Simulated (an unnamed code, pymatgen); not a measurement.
# What cell gives these lines?

A single-phase powder gives the lines below with Cu Kα (mean) X-rays, λ = 1.54184 Å. It contains Au, Rh and Cu. Its calculated density is 11.41 g/cm³.

The pattern is calculated, not measured: kinematic powder X-ray diffraction, neutral independent atoms without anomalous dispersion, Lorentz-polarisation factor of an unpolarised beam without monochromator (pymatgen; isotropic B of 0.83 Å² (Au), 1.46 Å² (Rh) and 1.52 Å² (Cu)). In this Laue class inequivalent planes fall at the same angle; a line is named by one strong member, which may differ between radiations. Listed are lines of intensity 0.5 or more between 5° and 90°.

```
2θ (°)   d (Å)      I
17.385  5.1009   21.3
24.606  3.6180    0.7
30.287  2.9510  100.0
35.188  2.5504    4.6
43.316  2.0888   96.4
43.410  2.0846   88.1
47.008  1.9330   10.4
53.765  1.7050   18.5
53.925  1.7003    3.1
56.986  1.6160    6.7
60.129  1.5388    9.0
62.997  1.4755   24.6
71.417  1.3208   14.6
71.553  1.3187    7.5
76.960  1.2389    4.0
79.470  1.2060   11.9
79.536  1.2052   21.7
79.732  1.2027   11.5
82.122  1.1736    1.8
89.999  1.0903    1.9
```

Q: What are the crystal system, the lattice parameters and the possible space groups?

A cell with hexagonal axes accounts for every line: 1/d² = 4(h² + hk + k²)/(3a²) + l²/c². Least squares over the listed lines gives 4/(3a²) = 0.076395 and 1/c² = 0.038434 Å⁻².

```
2θ (°)  1/d² obs  hkl  1/d² calc
17.385   0.03843  001    0.03843
24.606   0.07640  100    0.07639
30.287   0.11483  101    0.11483
35.188   0.15373  002    0.15373
43.316   0.22919  110    0.22918
43.410   0.23013  012    0.23013
47.008   0.26762  111    0.26762
53.765   0.34401  021    0.34401
53.925   0.34591  003    0.34590
56.986   0.38292  112    0.38292
60.129   0.42229  103    0.42230
62.997   0.45932  202    0.45931
71.417   0.57320  211    0.57320
71.553   0.57509  113    0.57509
76.960   0.65148  023    0.65148
79.470   0.68755  300    0.68755
79.536   0.68851  122    0.68850
79.732   0.69134  104    0.69133
82.122   0.72599  301    0.72599
89.999   0.84129  302    0.84129
```

Cell: a = 4.1777 Å, c = 5.1009 Å; volume 77.1 Å³.

In the true structure no condition holds for general hkl: the lattice is primitive. The space group sets no further condition on zones or rows. Absences alone leave P3, P-3, P312, P321, P3m1, P31m, P-31m, P-3m1, P6, P-6, P6/m, P622, P6mm, P-6m2, P-62m and P6/mmm; intensities must choose among them.

The cell's mass is ρV/1.6605 = 530 u, which 1 × Cu2Rh2Au (529.87 u each) matches.

The structure behind the pattern is Cu₂Rh₂Au in P-3m1 (no. 164):

```
site  atom    x    y       z
  1a    Au    0    0       0
  2d    Rh  1/3  2/3  0.6299
  2d    Cu  1/3  2/3  0.1469
```

A made-up structure: cell and coordinates come from a PBE relaxation of a made-up starting structure.

Run times and hardware (Cu2Rh2Au), all on 4 threads of Intel Xeon Platinum 8488C (Sapphire Rapids), shared host:

| program | run | level | atoms | k-mesh | cutoff | wall time |
| --- | --- | --- | --- | --- | --- | --- |
| pymatgen | X-ray powder pattern | – | – | – | – | 1.5 s |
| unnamed code | cell relaxation | PBE, spin-polarised | 5 | 8×8×6 | 420 eV | 82 s |

[Logs are printed without paths, hosts, clocks, repeated set-up lines and the standing remarks that a program may print on its own settings, such as how far it seeks lower states.]

[A formula made up here can match a known compound.]
